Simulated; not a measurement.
Records of electronic-structure calculations.

### RbBi3Pb4: relaxing a made-up structure

It takes space group P4/mmm (No. 123, tetragonal). Conventional cell: a = 5.419 Å, b = 5.419 Å, c = 11.031 Å, α = 90.00°, β = 90.00°, γ = 90.00°. Bi has 8 Pb at 3.33 Å nearest. Nearest to Bi lie 4 Pb at 3.27 Å and 1 Bi at 3.49 Å and 4 Rb at 4.21 Å. Nearest to Pb lie 4 Bi at 3.27 to 3.33 Å and 5 Pb at 3.83 to 3.88 Å and 2 Rb at 4.49 Å. Rb has 8 Bi at 4.21 Å and 8 Pb at 4.49 Å nearest. Farther neighbours are not listed.

```yaml
method: DFT, PBE, plane-wave PAW, files of the set soft_1, scalar-relativistic, no spin, cell and ions relaxed at zero pressure; PAW set soft_1
program: unnamed code
settings: cutoff 420 eV, 6×6×3 k-mesh, Fermi-Dirac occupations, smearing width 0.05 eV, PAW set soft 1
cost: 1 run, 54 s in all on 4 threads of Arm Neoverse V2, shared host (the runs of this entry)
notes: Spin-orbit coupling is left out, which can matter for elements this heavy.
space_group_relaxed: P4/mmm
conventional_cell: a = 5.419, b = 5.419, c = 11.031 Å; α = 90.0°, β = 90.0°, γ = 90.0°
volume_per_atom: 40.49 Å³ (guess 34.87)
```

RbBi3Pb4 relaxes to P4/mmm with a = 5.419, b = 5.419 and c = 11.031 Å. The guessed volume was 14 % too small.

[Logs are printed without paths, hosts, clocks, repeated set-up lines and the standing remarks that a program may print on its own settings, such as how far it seeks lower states.]

[Hosts, paths, dates, database ids (printed as entryN), source tags and the programs' standing remarks are cut or masked in the printed files.]
